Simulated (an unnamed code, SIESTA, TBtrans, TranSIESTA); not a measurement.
# Transport through CN in line between two Zr chains, part 2 of 6

Aim: how much does the transmission of CN in line between two Zr chains hang on the level of theory, and what does each level cost? The current runs along the third cell vector; the first and last atoms are layers of the leads.

SIESTA 5.4.2, TranSIESTA 5.4.2, TBtrans 5.4.2 and the unnamed code; PBE, numerical atomic orbitals (DZP), PseudoDojo norm-conserving files converted to PSML; other levels are named step by step (the session's first sound run).

So far. Step 2 (One principal layer of the lead): SIESTA lists orbital radii in bohr. The longest on the lead's atoms, 7.89 bohr, is 4.18 Å, so two such orbitals overlap up to 8.35 Å; the nearest atoms of layers two apart are 10.40 Å apart. The projectors of the pseudopotentials let the Hamiltonian reach a little farther than the overlap.

## Step 3: Self-consistent junction, 0 V, case PBE, DZP

This step: PBE, numerical atomic orbitals (DZP), PseudoDojo norm-conserving files converted to PSML; open system by non-equilibrium Green functions (TranSIESTA 5.4.2).

The scattering region is made self-consistent with the leads attached; the density comes from a contour in the complex plane, and the charge is free to flow in or out.

Input file DEV.fdf:

```
SystemLabel DEV
NumberOfAtoms 12
NumberOfSpecies 3
%block ChemicalSpeciesLabel
  1 40 Zr
  2 6 C
  3 7 N
%endblock ChemicalSpeciesLabel
LatticeConstant 1.0 Ang
%block LatticeVectors
  9.000000 0.000000 0.000000
  0.000000 9.000000 0.000000
  0.000000 0.000000 28.216300
%endblock LatticeVectors
AtomicCoordinatesFormat Ang
%block AtomicCoordinatesAndAtomicSpecies
  4.500000 4.500000 1.300000 1
  4.500000 4.500000 3.900000 1
  4.500000 4.500000 6.500000 1
  4.500000 4.500000 9.100000 1
  4.500000 4.500000 11.700000 1
  4.500000 4.500000 13.530200 2
  4.500000 4.500000 14.710200 3
  4.500000 4.500000 16.516300 1
  4.500000 4.500000 19.116300 1
  4.500000 4.500000 21.716300 1
  4.500000 4.500000 24.316300 1
  4.500000 4.500000 26.916300 1
%endblock AtomicCoordinatesAndAtomicSpecies
XC.Functional GGA
XC.Authors PBE
PAO.BasisSize DZP
PAO.EnergyShift 0.01 Ry
PAO.SplitNorm 0.15
Mesh.Cutoff 300 Ry
ElectronicTemperature 300 K
Spin non-polarized
MaxSCFIterations 200
SCF.MustConverge true
SCF.DM.Tolerance 0.002
SCF.H.Tolerance 0.03 eV
TS.SCF.DM.Tolerance 0.0001
TS.SCF.H.Tolerance 2.205e-04 Ry
SCF.Mixer.Method Pulay
SCF.Mixer.Weight 0.1
SCF.Mixer.History 10
WriteMullikenPop 1
%block kgrid.MonkhorstPack
  1 0 0 0.0
  0 1 0 0.0
  0 0 6 0.0
%endblock kgrid.MonkhorstPack
%block TS.Elecs
  Left
  Right
%endblock TS.Elecs
%block TS.Elec.Left
  HS ELEC.TSHS
  DM-init bulk
  chemical-potential Left
  semi-inf-direction -A3
  electrode-position 1
  bulk true
  Eta 0.0001 eV
  Out-of-core true
  tbt.Out-of-core false
%endblock TS.Elec.Left
%block TS.Elec.Right
  HS ELEC.TSHS
  DM-init bulk
  chemical-potential Right
  semi-inf-direction +A3
  electrode-position end -1
  bulk true
  Eta 0.0001 eV
  Out-of-core true
  tbt.Out-of-core false
%endblock TS.Elec.Right
%block TS.ChemPots
  Left
  Right
%endblock TS.ChemPots
%block TS.ChemPot.Left
  mu V/2
  contour.eq
    begin
      C-Left
      T-Left
    end
%endblock TS.ChemPot.Left
%block TS.Contour.C-Left
  part circle
  from -70.0 eV + V/2 to -10 kT + V/2
  points 40
  method g-legendre
%endblock TS.Contour.C-Left
%block TS.Contour.T-Left
  part tail
  from prev to inf
  points 10
  method g-fermi
%endblock TS.Contour.T-Left
%block TS.ChemPot.Right
  mu -V/2
  contour.eq
    begin
      C-Right
      T-Right
    end
%endblock TS.ChemPot.Right
%block TS.Contour.C-Right
  part circle
  from -70.0 eV - V/2 to -10 kT - V/2
  points 40
  method g-legendre
%endblock TS.Contour.C-Right
%block TS.Contour.T-Right
  part tail
  from prev to inf
  points 10
  method g-fermi
%endblock TS.Contour.T-Right
TS.Elecs.Neglect.Principal true
TS.Contours.Eq.Pole 2.5 eV
%block TS.Contours.nEq
  neq
%endblock TS.Contours.nEq
%block TS.Contour.nEq.neq
  part line
  from -|V|/2 - 5 kT to |V|/2 + 5 kT
  delta 0.02 eV
  method mid-rule
%endblock TS.Contour.nEq.neq
SaveElectrostaticPotential true
DM.UseSaveDM true
SolutionMethod transiesta
TS.Voltage 0 eV
TS.SCF.dQ.Converge false
TS.Contours.nEq.Eta 0.005 eV
```

Command:

```
$ OMP_NUM_THREADS=1 mpirun -n 2 siesta DEV.fdf > dzp.scf0.out
```

The log of the run:

```text
[set-up: chosen lines alone; mixer, timer, moment and ruler lines and repeats of a warning are left out throughout]
                           *  WELCOME TO SIESTA  *
reinit: Reading from file DEV.fdf
reinit: System Label: DEV
Semicore shell(s) with  8 electrons included in the valence for Zr
# WARNING: This information might be incomplete!
siesta: System type = chain
initatomlists: Number of atoms, orbitals, and projectors:     12   216   196
redata: Spin configuration                          = none
redata: Mesh Cutoff                                 =   300.0000 Ry
redata: Max. number of SCF Iter                     =      200
Total number of electrons:   129.000000
siesta: k-grid: Number of k-points = 4
ts: Voltage                                         =    0.0000 Volts
ts: Electronic temperature                          =  300.000000 K
ts: Solution method                                 =    BTD
ts:           >> Electrodes <<
ts: >> Left
ts:   Semi-infinite direction for electrode         = negative wrt. E3
ts:   Chemical shift                                =    0.000000 eV
ts:   Electronic temperature                        =  300.000000 K
ts:   Bulk H, S in electrode region                 =    T
ts: >> Right
ts:   Semi-infinite direction for electrode         = positive wrt. E3
ts:   Chemical shift                                =    0.000000 eV
ts:   Electronic temperature                        =  300.000000 K
ts:   Bulk H, S in electrode region                 =    T
ts:            >> Residual contour <<
ts:    Number of poles                              =   16
ts:          >> Equilibrium contour <<
 Left principal cell is perfect!
 Right principal cell is perfect!
Attempting to read DM, EDM from TSDE file... Failed...
Attempting to read DM from file... Failed...
transiesta: Initialization run using siesta
InitMesh: MESH = 96 x 96 x 300 = 2764800
InitMesh: Mesh cutoff (required, used) =   300.000   312.424 Ry
[...]
iscf     Eharris(eV)        E_KS(eV)     FreeEng(eV)     dDmax    Ef(eV) dHmax(eV)
   scf:    1   -14074.653627   -14147.912661   -14147.960526  1.223655 -3.378349 29.213919
   scf:    2   -14138.523519   -14156.049243   -14156.102027  0.542978 -2.950555 17.303202
   scf:    3   -14147.794418   -14163.009394   -14163.044464  0.458616 -3.312335 15.394433
   scf:    4   -14169.765538   -14168.144664   -14168.171843  0.125130 -3.105837  3.122494
   scf:    5   -14168.296401   -14168.360210   -14168.383925  0.055291 -3.053736  1.901498
   scf:    6   -14168.631357   -14168.578007   -14168.601160  0.031838 -3.033231  1.001802
   scf:    7   -14169.017801   -14168.813193   -14168.845999  0.054200 -2.984580  0.610923
   scf:    8   -14169.027138   -14168.950600   -14169.024459  0.047340 -3.005865  0.980297
   scf:    9   -14168.946477   -14168.960693   -14169.068648  0.029402 -3.023772  0.339150
   scf:   10   -14168.974076   -14168.972606   -14169.075227  0.008915 -3.030401  0.271383
   scf:   11   -14168.943336   -14168.963549   -14169.067600  0.012094 -3.045124  0.571685
   scf:   12   -14168.576131   -14168.856912   -14168.982819  0.038704 -3.074934  1.534840
   scf:   13   -14168.967279   -14168.965954   -14169.084464  0.023345 -3.062983  0.135034
   scf:   14   -14168.954830   -14168.962038   -14169.083411  0.006366 -3.066623  0.155682
   scf:   15   -14168.897628   -14168.945641   -14169.065363  0.011065 -3.066234  0.493379
   scf:   16   -14168.965558   -14168.965300   -14169.085176  0.008067 -3.065929  0.014869
   scf:   17   -14168.966350   -14168.965856   -14169.085199  0.001306 -3.064420  0.038234
   scf:   18   -14168.966884   -14168.966376   -14169.085233  0.000873 -3.063312  0.027252
SCF Convergence by DM+H criterion
max |DM_out - DM_in|         :     0.0008732410
max |H_out - H_in|      (eV) :     0.0272521572
SCF cycle converged after 18 iterations
[...]
*  WELCOME TO TRANSIESTA  *
[...]
transiesta: Initializing bulk DM in electrodes.
[...]
transiesta: Charge distribution, target =    129.00000
Total charge                  [Q]  :    128.91486
Device                        [D]  :     56.08328
Left                          [E1] :    35.04550
Left                 / device [C1] :     0.87238
Right                         [E2] :    35.04550
Right                / device [C2] :     0.91369
Other                         [O]  :      0.95450
Excess charge                [dQ]  : -8.51417E-02
ts-q:         D        E1        C1        E2        C2         dQ
ts-q:    55.550    35.046     0.574    35.046     0.589 -0.124E+01
[...]
iscf     Eharris(eV)        E_KS(eV)     FreeEng(eV)     dDmax    Ef(eV) dHmax(eV)
ts-scf:    1   -17365.261703   -17385.496467   -17385.496467  0.132206 -3.063312  5.431648
ts-q:    64.068    35.046     1.357    35.046     1.365  0.883E+01
ts-scf:    2   -17015.021169   -17339.815933   -17339.815933  1.340104 -3.063312 48.135641
ts-q:    55.758    35.046     0.907    35.046     1.036 -0.254E+00
[... further lines left out ...]
ts-q:    55.941    35.046     0.906    35.046     0.936 -0.171E+00
ts-scf:    6   -17403.257015   -17402.218832   -17402.218832  0.020593 -3.063312  1.079318
ts-q:    56.038    35.046     0.908    35.046     0.933 -0.761E-01
ts-scf:    7   -17402.248347   -17402.228557   -17402.228557  0.015461 -3.063312  0.291471
ts-q:    56.188    35.046     0.906    35.046     0.925  0.649E-01
ts-scf:    8   -17401.834600   -17402.050449   -17402.050449  0.019660 -3.063312  0.821042
ts-q:    56.097    35.046     0.901    35.046     0.925 -0.314E-01
ts-scf:    9   -17401.799302   -17401.940769   -17401.940769  0.018665 -3.063312  0.120256
ts-q:    55.988    35.046     0.905    35.046     0.931 -0.131E+00
ts-scf:   10   -17402.379887   -17402.189345   -17402.189345  0.022124 -3.063312  0.636578
ts-q:    56.032    35.046     0.903    35.046     0.929 -0.908E-01
ts-scf:   11   -17401.994882   -17402.087513   -17402.087513  0.005608 -3.063312  0.378151
ts-q:    56.047    35.046     0.904    35.046     0.929 -0.747E-01
ts-scf:   12   -17402.120624   -17402.102107   -17402.102107  0.003377 -3.063312  0.239130
ts-q:    56.091    35.046     0.905    35.046     0.928 -0.306E-01
ts-scf:   13   -17402.092297   -17402.094652   -17402.094652  0.008605 -3.063312  0.070014
ts-q:    56.072    35.046     0.903    35.046     0.927 -0.520E-01
ts-scf:   14   -17401.998179   -17402.049134   -17402.049134  0.003000 -3.063312  0.070337
ts-q:    56.076    35.046     0.903    35.046     0.927 -0.478E-01
ts-scf:   15   -17402.065278   -17402.056761   -17402.056761  0.000843 -3.063312  0.052134
ts-q:    56.082    35.046     0.904    35.046     0.927 -0.414E-01
ts-scf:   16   -17402.076599   -17402.066057   -17402.066057  0.001321 -3.063312  0.000694
ts-q:    56.083    35.046     0.904    35.046     0.927 -0.410E-01
ts-scf:   17   -17402.064653   -17402.065316   -17402.065316  0.000057 -3.063312  0.002134
SCF Convergence by DM+H criterion
max |DM_out - DM_in|         :     0.0000574965
max |H_out - H_in|      (eV) :     0.0021336842
     Q(TS) - Q(dev)          :    -0.0409965634
SCF cycle converged after 17 iterations
[...]
siesta: E_KS(eV) =           -14168.0521
[...]
Max    6.293536    constrained
[...]
Max    6.293536    constrained
[...]
transiesta: Charge distribution, target =    129.00000
Total charge                  [Q]  :    128.95900
Device                        [D]  :     56.08280
Left                          [E1] :    35.04550
Left                 / device [C1] :     0.90356
Right                         [E2] :    35.04550
Right                / device [C2] :     0.92713
Other                         [O]  :      0.95450
Excess charge                [dQ]  : -4.09966E-02
[...]
siesta: Final energy (eV):
siesta:  Band Struct. =   -3156.029008
siesta:       Kinetic =    4297.031380
siesta:       Hartree =    9673.006472
siesta:         Edftu =       0.000000
siesta:       Eso     =       0.000000
siesta:    Ext. field =       0.000000
siesta:         Exch. =   -2652.392203
siesta:         Corr. =    -200.125807
siesta:     Bulk bias =       0.000000
siesta:   Exch.-corr. =   -2852.518010
siesta:  Ion-electron =  -24406.684297
siesta:       Ion-ion =    -878.887672
siesta:       Ekinion =       0.000000
siesta: D3 dispersion =       0.000000
siesta:         Total =  -14168.052127
ts:         E-dN  =       0.000000
ts:     Band Stru =   -1346.621250
ts:       Kinetic =    1915.046267
ts:      Ion-elec =  -25258.712374
ts:         Total =  -17402.065316
siesta:         Fermi =      -3.063312
siesta: Atomic forces (eV/Ang):
siesta:      1    0.000000   -0.000000    0.012816
siesta:      2   -0.000000   -0.000000    0.099842
siesta:      3   -0.000000   -0.000000   -0.732750
siesta:      4   -0.000000   -0.000000    0.480652
siesta:      5    0.000000    0.000000   -6.293536
siesta:      6   -0.000000   -0.000000   -3.353495
siesta:      7   -0.000000   -0.000000    3.720622
siesta:      8    0.000000   -0.000000    5.840619
siesta:      9    0.000000    0.000000   -0.346681
siesta:     10    0.000000   -0.000000    0.713609
siesta:     11   -0.000000   -0.000000   -0.117828
siesta:     12   -0.000000   -0.000000   -0.010453
siesta: ----------------------------------------
siesta:    Tot   -0.000000   -0.000000    0.013417
[...]
WARNING: BASIS_ENTHALPY and BASIS_HARRIS_ENTHALPY files are deprecated. They will be removed in future releases.
[...]
Mulliken Atomic Populations:
Atom #   charge [q] valence [e]  Species
     1    -0.000000   12.000000  Zr
     2    -0.001824   12.001824  Zr
     3     0.027290   11.972710  Zr
     4    -0.023244   12.023244  Zr
     5     0.091394   11.908606  Zr
     6    -0.417351    4.417351  C
     7     0.191821    4.808179  N
     8     0.138841   11.861159  Zr
     9     0.020388   11.979612  Zr
    10     0.016901   11.983099  Zr
    11    -0.003219   12.003219  Zr
    12    -0.000000   12.000000  Zr
--------------------
 Total     0.040997
[...]
dhscf: Vacuum level (max, mean) =   -0.160728   -0.292433 eV
[...]
Job completed
Job completed
```

This step gave:

```yaml
orbitals: 216
excess_charge_of_the_open_region: -0.041 e
```

The open region is not held to a fixed charge; it ends 0.041 electron under neutrality, which can shift levels. The largest force on an atom between the electrode layers and over 3 Å from them is 6.3 eV/Å, so this geometry lies far from its minimum at this level.

(Continued in part 3 of 6.)

[Logs are printed without paths, hosts, clocks, repeated set-up lines and the standing remarks that a program may print on its own settings, such as how far it seeks lower states.]

[Hosts, paths, dates, database ids (printed as entryN), source tags and the programs' standing remarks are cut or masked in the printed files.]

[The hand estimate by Mott's formula is printed only where it lies within 25 % of the full integral.]
